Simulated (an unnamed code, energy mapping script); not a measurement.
# TiI2 in the CdI2 structure: exchange couplings from total energies, part 2 of 3

Wanted: the magnetic order of TiI2 in the CdI2 structure, its couplings and an estimate of its ordering temperature, by PBE+U (3 eV).

PBE with U = 3 eV on Ti d, ortho-atomic projectors; plane waves, U on orthogonalised atomic orbitals unless named otherwise, collinear spin, no spin–orbit coupling.

So far. Step 4 (Order 1: parallel, cell A of 6 atoms): The run ends ferromagnetic.

### Step 5. Compensated +− start in cell A (6 atoms)

This order reverses 4 of the 6 neighbours at 4.21 Å, 0 of the 2 neighbours at 6.68 Å and 4 of the 6 neighbours at 7.30 Å, counted for an average magnetic atom.

input.yaml reads:

```yaml
crystal:
  lattice:
    - [-4.214663936, 0.0, 0.0]
    - [0.0, 0.0, -6.684390875]
    - [0.0, -7.300012074, 0.0]
  atoms:
    - { symbol: Ti, position: [0.5, 0.0, 0.5], spin: 1.0 }
    - { symbol: Ti, position: [0.0, 0.0, 0.0], spin: -1.0 }
    - { symbol: I, position: [0.500000001, 0.752073381, 0.166666666] }
    - { symbol: I, position: [0.0, 0.752073381, 0.666666666] }
    - { symbol: I, position: [0.0, 0.247926619, 0.333333334] }
    - { symbol: I, position: [0.499999999, 0.247926619, 0.833333334] }
magnetization:
  spin_polarized: true
kpoints:
  mp_grid: { grid: [6, 4, 4] }
hamiltonian:
  xc: pbe
  hubbard:
    sites:
      - { species: Ti, l: d, u_eff: 3.0 }
      - { site: 0, l: d, u_eff: 3.0, starting_ns: [{ spin: up, occupation_matrix: ti1_major }, { spin: down, occupation_matrix: ti1_minor }] }
      - { site: 1, l: d, u_eff: 3.0, starting_ns: [{ spin: up, occupation_matrix: ti1_minor }, { spin: down, occupation_matrix: ti1_major }] }
    projectors: ortho-atomic
    occupation_matrices:
      ti1_major:
        matrix:
          - [0.045, 0.0, 0.0, 0.0, 0.0]
          - [0.0, 0.568, 0.0, 0.0, -0.412]
          - [0.0, 0.0, 0.568, -0.412, 0.0]
          - [0.0, 0.0, -0.412, 0.577, 0.0]
          - [0.0, -0.412, 0.0, 0.0, 0.577]
      ti1_minor:
        matrix:
          - [0.031, 0.0, 0.0, 0.0, 0.0]
          - [0.0, 0.092, 0.0, 0.0, 0.048]
          - [0.0, 0.0, 0.092, 0.048, 0.0]
          - [0.0, 0.0, 0.048, 0.063, 0.0]
          - [0.0, 0.048, 0.0, 0.0, 0.063]
scf:
  occupations: { method: fermi_dirac, width: 0.05 }
output:
  eigenvalues: true
  write_density: true
  write_potential: true
  elf: true
  volumetric_format: npy
```

On the command line:

```
dft run input.yaml --threads 4 --pin off --max-ram 8192MiB --backend cpu --events-out ev --progress --plain --runs-dir out
```

Numbers of over 12 decimals in the logs are rounded to 6 here.

The log of the run:

```text
[...]
Crystal: 6 atoms, lattice volume = 205.659 Å³
Basis set: ecut = 420 eV, 4009 PW (Γ)
Bands: 57, of which v1, the nominal top of the filled ones, is band 46 counted from 1 (45 counted from 0)
Symmetry: 4 space group operations
[...]
k-points: 40 of 96
[...]
Starting moments: Σ|m| = 2 μB on 2 of 6 sites
Starting magnetic order: antiferromagnet; a translation exchanges its spin sublattices: spin-degenerate at every k-point
[...]
SCF iter   1: F=—  HF=-35055.488580 eV  |F-HF|=—  |Δ(HF+E_count)|=         —  Δρ=4.74e-2 (↑4.74e-2 ↓4.74e-2)  dr2=2.85e1  dr2_m=1.54e0  M=0.000 μB ∫|m|=4.317 μB  β_m=1.00  ethr=3.10e-3  ⟨swp⟩=9.0  Hψ=10422  notcnv=0  defer=1
[...]
SCF iter  21: F=-35052.432621 eV  HF=-35052.432621 eV  |F-HF|=2.09e-9  |Δ(HF+E_count)|=   4.83e-8  Δρ=6.45e-7 (↑6.45e-7 ↓6.45e-7)  dr2=1.86e-9  dr2_m=3.19e-10  M=0.000 μB ∫|m|=4.181 μB  ethr=1.54e-11  ⟨swp⟩=1.6  Hψ=6462  notcnv=0
SCF 1 converged in 21 iterations: F = -35052.432621 eV  dr2 = 1.86e-9
[...]
SCF converged after 21 iterations
an eigenvalue changed by more than its tolerance at an iteration that met the thresholds in force, so the SCF went on 1 time: the last check found none over its tolerance
Magnetization: 0.0000 μB (46.0000 up, 46.0000 down)
Absolute magnetization: 4.1776 μB (∫|ρ↑−ρ↓|, with the PAW one-centre terms)
[...]
Per-site moments (μB) at R_I (Å): [(1.693041, 1.214430), (-1.693041, 1.214430), (0.00591463, 1.214430), (-0.00591463, 1.214430), (-0.00591463, 1.214430), (0.00591463, 1.214430)]
Free energy (F): -35052.432621 eV
[...]
Internal energy: -35052.432621 eV  (E = F + TS)
E sigma→0 (E₀):  -35052.432621 eV
Fermi energy:    7.894062 eV
[...]
--- Specified on-site occupations, and those of the state reported ---
  electrons in the specified blocks: 5.3520 specified, 5.3539 found
[...]
--- Band table (eV; the first three rows and the last of 80) ---
  k-point 0 ↑: bands = [... 42 lower, 5.7715, 5.9608, 6.0187, 6.3026, 9.1790, 9.7799, 9.9668, 9.9879, ... 7 higher]
  k-point 1 ↑: bands = [... 42 lower, 5.5582, 5.8936, 6.0843, 6.4099, 9.2503, 9.7886, 10.0010, 10.0244, ... 7 higher]
  k-point 2 ↑: bands = [... 42 lower, 5.4760, 5.5868, 6.1184, 6.4807, 9.3037, 9.7981, 10.0163, 10.0683, ... 7 higher]
  k-point 39 ↓: bands = [... 42 lower, 4.9928, 4.9974, 6.1368, 6.3926, 9.2795, 10.0206, 10.0624, 10.2495, ... 7 higher]
Occupation matrices written to <dir>
```

It took 22 s on 4 threads of Arm Neoverse V1, shared host; peak memory 1.1 GiB.

Spin moment in the sphere by atom:

```
atom  spin moment in the sphere (μB)
 Ti1                            1.69
 Ti2                           -1.69
  I3                            0.01
  I4                           -0.01
  I5                           -0.01
  I6                            0.01
```

The run ends antiferromagnetic, 9.14 meV a magnetic atom below the parallel order of its cell.

Spin density in the bc plane at fractional x = 0.000, with atoms of Ti and I within 0.2 Å of it.

Ten even steps from '0' (-1.3 e/Å³) to '9' (0.0 e/Å³), each cell a mean:
```
1599999999999999984
5589999999999999999
8899999999999999999
9999999999999999999
9999999999999999999
9999999999999999999
9999999999999999999
9999999999999999999
9999999999999999999
9999999999999999999
9999999999999999999
9999999999999999999
9999999999999999999
9999999999999999999
9999999999999999999
9999999999999999999
9999999999999999999
8999999999999999986
4899999999999999972
0699999999999999992
```
Columns run along b (6.7 Å), rows up along c (7.3 Å). Atoms in or near the plane, at fractional coordinates: Ti at (0.00, 0.00), I at (0.75, 0.67), I at (0.25, 0.33).

ELF in the bc plane at fractional x = 0.000, with atoms of Ti and I within 0.2 Å of it. It is the smooth field of the valence electrons, not physical close to the nuclei.

Ten even steps from '_' (0.00) to '@' (0.78), each cell a mean:
```
==%%==__________________________..++++
%%@@==..______________..::====--..::==
--++--....__________..++##%%@@%%++....
..::::..____________==%%@@@@@@@@@@##::
::..______________::##@@%%##**##%%@@**
--________________--@@@@%%==----**%%%%
==..______________==@@@@##--++::++##%%
--________________--@@@@%%++--==##%%##
....::--==++==::__..**@@@@%%####%%%%**
..--**%%%%%%%%**::__::**@@@@%%%%%%**--
::**%%%%%%%%%%@@##::__::++####**++::..
==%%%%##++++##@@@@++____..::::::..__..
**%%##==----++%%@@##..______________..
**%%##==----++%%@@%%..______________..
++%%%%##++++##@@@@**..______________..
::##@@@@%%%%%%@@%%--____________......
..::**@@@@@@@@%%++..__________..::--::
==....--**##**==..____________..::**%%
****::__..::..__________________..##@@
..**==__________________________..**--
```
Columns run along b (6.7 Å), rows up along c (7.3 Å). Atoms in or near the plane, at fractional coordinates: Ti at (0.00, 0.00), I at (0.75, 0.67), I at (0.25, 0.33).

### Step 6. The same order with other settings

The input is changed once more, to see how this run answers a poor choice.

input.yaml: that of step 5 with these lines changed.

```diff
@@ -41,7 +41,4 @@
   occupations: { method: fermi_dirac, width: 0.05 }
+  max_iter: 2.5
 output:
   eigenvalues: true
-  write_density: true
-  write_potential: true
-  elf: true
-  volumetric_format: npy
```

The log of the run:

```text
Error: YAML parse error: error: line 42 column 13: invalid u64
  --> <input>:42:13
   |
40 | scf:
41 |   occupations: { method: fermi_dirac, width: 0.05 }
42 |   max_iter: 2.5
   |             ^ invalid u64
43 | output:
44 |   eigenvalues: true
   |
```

It took 0.03 s on 4 threads; peak memory 0.024 GiB.

The program refused the input before any cycle.

The program's message: “Error: YAML parse error: error: line 42 column 13: invalid u64”

The change that led to it: scf.max_iter = 2.5.

### Step 7. Run 3 (parallel; cell B, 6 atoms)

The parallel order again, as the reference for this cell.

This run holds the same structure in another cell (b 6.684 → 7.300 Å, c 7.300 → 7.902 Å, α 90.0 → 117.5°, β 90.0 → 105.5°).

input.yaml reads:

```yaml
crystal:
  lattice:
    - [-4.214663936, 0.0, 0.0]
    - [0.0, 7.300012074, 0.0]
    - [2.107331968, -3.650006037, -6.684390875]
  atoms:
    - { symbol: Ti, position: [0.0, 0.0, 0.0], spin: 1.0 }
    - { symbol: Ti, position: [0.5, 0.5, 0.0], spin: 1.0 }
    - { symbol: I, position: [0.876036691, 0.209370024, 0.752073381] }
    - { symbol: I, position: [0.376036691, 0.709370024, 0.752073381] }
    - { symbol: I, position: [0.123963309, 0.790629976, 0.247926619] }
    - { symbol: I, position: [0.623963309, 0.290629976, 0.247926619] }
magnetization:
  spin_polarized: true
kpoints:
  mp_grid: { grid: [7, 4, 7] }
hamiltonian:
  xc: pbe
  hubbard:
    sites:
      - { species: Ti, l: d, u_eff: 3.0 }
      - { site: 0, l: d, u_eff: 3.0, starting_ns: [{ spin: up, occupation_matrix: ti1_major }, { spin: down, occupation_matrix: ti1_minor }] }
      - { site: 1, l: d, u_eff: 3.0, starting_ns: [{ spin: up, occupation_matrix: ti1_major }, { spin: down, occupation_matrix: ti1_minor }] }
    projectors: ortho-atomic
    occupation_matrices:
      ti1_major:
        matrix:
          - [0.045, 0.0, 0.0, 0.0, 0.0]
          - [0.0, 0.568, 0.0, 0.0, -0.412]
          - [0.0, 0.0, 0.568, -0.412, 0.0]
          - [0.0, 0.0, -0.412, 0.577, 0.0]
          - [0.0, -0.412, 0.0, 0.0, 0.577]
      ti1_minor:
        matrix:
          - [0.031, 0.0, 0.0, 0.0, 0.0]
          - [0.0, 0.092, 0.0, 0.0, 0.048]
          - [0.0, 0.0, 0.092, 0.048, 0.0]
          - [0.0, 0.0, 0.048, 0.063, 0.0]
          - [0.0, 0.048, 0.0, 0.0, 0.063]
scf:
  occupations: { method: fermi_dirac, width: 0.05 }
output:
  eigenvalues: true
```

The log of the run:

```text
[...]
Crystal: 6 atoms, lattice volume = 205.659 Å³
Basis set: ecut = 420 eV, 4033 PW (Γ)
Bands: 57, of which v1, the nominal top of the filled ones, is band 46 counted from 1 (45 counted from 0)
Symmetry: 8 space group operations
[...]
k-points: 60 of 196
[...]
Starting moments: Σ|m| = 2 μB on 2 of 6 sites
[...]
k-point 0 ↑: bands = [... 42 lower, 5.7637, 5.8337, 5.8337, 5.9295, 6.0291, 6.6439, 9.1448, 9.3590, ... 7 higher]
  k-point 1 ↑: bands = [... 42 lower, 5.7374, 5.7616, 5.8324, 5.8324, 5.9450, 6.6562, 9.1448, 9.3587, ... 7 higher]
  k-point 2 ↑: bands = [... 42 lower, 5.6760, 5.6760, 5.8289, 5.8289, 5.9752, 6.6833, 9.1410, 9.3605, ... 7 higher]
  k-point 59 ↓: bands = [... 42 lower, 5.0269, 5.1445, 9.6566, 9.7095, 10.5916, 10.6171, 10.6972, 10.7579, ... 7 higher]
Occupation matrices written to <dir>
[key lines of the parts left out:]
SCF converged after 13 iterations
Magnetization: 4.0000 μB (48.0000 up, 44.0000 down)
Free energy (F): -35052.414514 eV
Fermi energy:    7.951226 eV
```

Run time: 38 s. Hardware: 4 threads; peak memory 1.4 GiB; 2.4 min of CPU time.

The run ends ferromagnetic. For each magnetic atom its energy differs from the parallel run of the first cell by -0.08 meV, an error that one common reference would have brought in.

### Step 8. Compensated +− start in cell B (6 atoms)

This order reverses 4 of the 6 neighbours at 4.21 Å, 2 of the 2 neighbours at 6.68 Å and 4 of the 6 neighbours at 7.30 Å, counted for an average magnetic atom.

input.yaml: that of step 7 with these lines changed.

```diff
@@ -7,3 +7,3 @@
     - { symbol: Ti, position: [0.0, 0.0, 0.0], spin: 1.0 }
-    - { symbol: Ti, position: [0.5, 0.5, 0.0], spin: 1.0 }
+    - { symbol: Ti, position: [0.5, 0.5, 0.0], spin: -1.0 }
     - { symbol: I, position: [0.876036691, 0.209370024, 0.752073381] }
@@ -22,3 +22,3 @@
       - { site: 0, l: d, u_eff: 3.0, starting_ns: [{ spin: up, occupation_matrix: ti1_major }, { spin: down, occupation_matrix: ti1_minor }] }
-      - { site: 1, l: d, u_eff: 3.0, starting_ns: [{ spin: up, occupation_matrix: ti1_major }, { spin: down, occupation_matrix: ti1_minor }] }
+      - { site: 1, l: d, u_eff: 3.0, starting_ns: [{ spin: up, occupation_matrix: ti1_minor }, { spin: down, occupation_matrix: ti1_major }] }
     projectors: ortho-atomic
```

The log of the run:

```text
[...]
Crystal: 6 atoms, lattice volume = 205.659 Å³
Basis set: ecut = 420 eV, 4033 PW (Γ)
Bands: 57, of which v1, the nominal top of the filled ones, is band 46 counted from 1 (45 counted from 0)
Symmetry: 4 space group operations
[...]
k-points: 60 of 196
[...]
Starting moments: Σ|m| = 2 μB on 2 of 6 sites
[...]
k-point 0 ↑: bands = [... 42 lower, 5.7714, 5.9273, 6.0187, 6.2485, 9.1992, 9.8157, 9.9097, 10.0975, ... 7 higher]
  k-point 1 ↑: bands = [... 42 lower, 5.7446, 5.7573, 5.9356, 6.2580, 9.1987, 9.8061, 9.9397, 10.1000, ... 7 higher]
  k-point 2 ↑: bands = [... 42 lower, 5.6759, 5.6835, 5.9484, 6.2787, 9.1912, 9.7848, 10.0099, 10.0772, ... 7 higher]
  k-point 59 ↓: bands = [... 42 lower, 4.9624, 5.1072, 6.1937, 6.4624, 9.2711, 9.9716, 10.0763, 10.1650, ... 7 higher]
Occupation matrices written to <dir>
[key lines of the parts left out:]
SCF converged after 20 iterations
Magnetization: 0.0000 μB (46.0000 up, 46.0000 down)
Free energy (F): -35052.432789 eV
Fermi energy:    7.891500 eV
```

Elapsed: 31 s, on 4 threads; peak memory 1.4 GiB; 2 min of CPU time.

The run ends antiferromagnetic, 9.14 meV a magnetic atom below the parallel order of its cell.

### Step 9. Run 5 (parallel; cell C, 9 atoms)

A new cell needs its own zero of energy.

input.yaml reads:

```yaml
crystal:
  lattice:
    - [0.0, 0.0, -6.684390875]
    - [0.0, 7.300012074, 0.0]
    - [6.321995904, -3.650006037, 0.0]
  atoms:
    - { symbol: Ti, position: [0.0, 0.0, 0.0], spin: 1.0 }
    - { symbol: Ti, position: [0.0, 0.333333333, 0.666666667], spin: 1.0 }
    - { symbol: Ti, position: [0.0, 0.666666667, 0.333333333], spin: 1.0 }
    - { symbol: I, position: [0.752073381, 0.333333333, 0.0] }
    - { symbol: I, position: [0.752073381, 0.666666667, 0.666666666] }
    - { symbol: I, position: [0.752073381, 0.0, 0.333333333] }
    - { symbol: I, position: [0.247926619, 0.333333333, 0.333333334] }
    - { symbol: I, position: [0.247926619, 0.666666667, 0.0] }
    - { symbol: I, position: [0.247926619, 0.0, 0.666666667] }
magnetization:
  spin_polarized: true
kpoints:
  mp_grid: { grid: [4, 4, 4] }
hamiltonian:
  xc: pbe
  hubbard:
    sites:
      - { species: Ti, l: d, u_eff: 3.0 }
      - { site: 0, l: d, u_eff: 3.0, starting_ns: [{ spin: up, occupation_matrix: ti1_major }, { spin: down, occupation_matrix: ti1_minor }] }
      - { site: 1, l: d, u_eff: 3.0, starting_ns: [{ spin: up, occupation_matrix: ti1_major }, { spin: down, occupation_matrix: ti1_minor }] }
      - { site: 2, l: d, u_eff: 3.0, starting_ns: [{ spin: up, occupation_matrix: ti1_major }, { spin: down, occupation_matrix: ti1_minor }] }
    projectors: ortho-atomic
    occupation_matrices:
      ti1_major:
        matrix:
          - [0.045, 0.0, 0.0, 0.0, 0.0]
          - [0.0, 0.568, 0.0, 0.0, -0.412]
          - [0.0, 0.0, 0.568, -0.412, 0.0]
          - [0.0, 0.0, -0.412, 0.577, 0.0]
          - [0.0, -0.412, 0.0, 0.0, 0.577]
      ti1_minor:
        matrix:
          - [0.031, 0.0, 0.0, 0.0, 0.0]
          - [0.0, 0.092, 0.0, 0.0, 0.048]
          - [0.0, 0.0, 0.092, 0.048, 0.0]
          - [0.0, 0.0, 0.048, 0.063, 0.0]
          - [0.0, 0.048, 0.0, 0.0, 0.063]
scf:
  occupations: { method: fermi_dirac, width: 0.05 }
output:
  eigenvalues: true
```

The log of the run:

```text
[...]
Crystal: 9 atoms, lattice volume = 308.489 Å³
Basis set: ecut = 420 eV, 6071 PW (Γ)
Bands: 85, of which v1, the nominal top of the filled ones, is band 69 counted from 1 (68 counted from 0)
Symmetry: 36 space group operations
[...]
k-points: 13 of 64
[...]
Starting moments: Σ|m| = 3 μB on 3 of 9 sites
[...]
k-point 0 ↑: bands = [... 65 lower, 5.8337, 5.8337, 6.0291, 6.6126, 6.6126, 6.6126, 6.6126, 9.1448, ... 12 higher]
  k-point 1 ↑: bands = [... 65 lower, 5.8525, 6.0410, 6.2627, 6.3906, 6.4565, 6.6151, 6.6520, 9.2578, ... 12 higher]
  k-point 2 ↑: bands = [... 65 lower, 5.3720, 5.9957, 6.1874, 6.1874, 6.5299, 6.5299, 6.7072, 9.3494, ... 12 higher]
  k-point 12 ↓: bands = [... 65 lower, 5.2132, 9.8738, 9.8738, 9.9492, 10.5135, 10.6112, 10.6112, 10.7042, ... 12 higher]
Occupation matrices written to <dir>
[key lines of the parts left out:]
SCF converged after 13 iterations
Magnetization: 6.0000 μB (72.0000 up, 66.0000 down)
Free energy (F): -52578.621748 eV
Fermi energy:    7.950044 eV
```

Run time: 18 s. Hardware: 4 threads; peak memory 1.3 GiB.

The run ends ferromagnetic. For each magnetic atom its energy differs from the parallel run of the first cell by -0.07 meV, an error that one common reference would have brought in.

### Step 10. Run 6 (uncompensated ++−; cell C, 9 atoms)

This order reverses 4 of the 6 neighbours at 4.21 Å, 0 of the 2 neighbours at 6.68 Å and 0 of the 6 neighbours at 7.30 Å, counted for an average magnetic atom.

input.yaml: that of step 9 with these lines changed.

```diff
@@ -8,3 +8,3 @@
     - { symbol: Ti, position: [0.0, 0.333333333, 0.666666667], spin: 1.0 }
-    - { symbol: Ti, position: [0.0, 0.666666667, 0.333333333], spin: 1.0 }
+    - { symbol: Ti, position: [0.0, 0.666666667, 0.333333333], spin: -1.0 }
     - { symbol: I, position: [0.752073381, 0.333333333, 0.0] }
@@ -26,3 +26,3 @@
       - { site: 1, l: d, u_eff: 3.0, starting_ns: [{ spin: up, occupation_matrix: ti1_major }, { spin: down, occupation_matrix: ti1_minor }] }
-      - { site: 2, l: d, u_eff: 3.0, starting_ns: [{ spin: up, occupation_matrix: ti1_major }, { spin: down, occupation_matrix: ti1_minor }] }
+      - { site: 2, l: d, u_eff: 3.0, starting_ns: [{ spin: up, occupation_matrix: ti1_minor }, { spin: down, occupation_matrix: ti1_major }] }
     projectors: ortho-atomic
```

The log of the run:

```text
[...]
Crystal: 9 atoms, lattice volume = 308.489 Å³
Basis set: ecut = 420 eV, 6071 PW (Γ)
Bands: 85, of which v1, the nominal top of the filled ones, is band 69 counted from 1 (68 counted from 0)
Symmetry: 12 space group operations
[...]
k-points: 13 of 64
[...]
Starting moments: Σ|m| = 3 μB on 3 of 9 sites
[...]
k-point 0 ↑: bands = [... 65 lower, 6.0224, 6.0875, 6.0875, 6.6156, 6.6156, 9.2172, 9.2311, 9.8563, ... 12 higher]
  k-point 1 ↑: bands = [... 65 lower, 5.8630, 6.1629, 6.3562, 6.4316, 6.6364, 9.2755, 9.3075, 9.7757, ... 12 higher]
  k-point 2 ↑: bands = [... 65 lower, 5.4318, 6.0790, 6.1823, 6.5304, 6.6430, 9.2597, 9.3598, 9.7808, ... 12 higher]
  k-point 12 ↓: bands = [... 65 lower, 5.0910, 6.2443, 6.3451, 9.3033, 9.8596, 9.9557, 10.1200, 10.1388, ... 12 higher]
Occupation matrices written to <dir>
[key lines of the parts left out:]
SCF converged after 13 iterations
Magnetization: 2.0000 μB (70.0000 up, 68.0000 down)
Free energy (F): -52578.644699 eV
Fermi energy:    7.922288 eV
```

The job ended after 19 s (4 threads; peak memory 1.3 GiB).

The run ends ferrimagnetic, 7.65 meV a magnetic atom below the parallel order of its cell.

(Continued in part 3 of 3.)

[Logs and program files are shortened in this print: banners, set-up blocks, solver, clock and traceback lines can be left out without a mark of their own.]

[Logs are printed without paths, hosts, clocks, repeated set-up lines and the standing remarks that a program may print on its own settings, such as how far it seeks lower states.]

[Hosts, paths, dates, database ids (printed as entryN), source tags and the programs' standing remarks are cut or masked in the printed files.]

[Where a cell is said to come from a database of computed structures, the database is the Materials Project.]
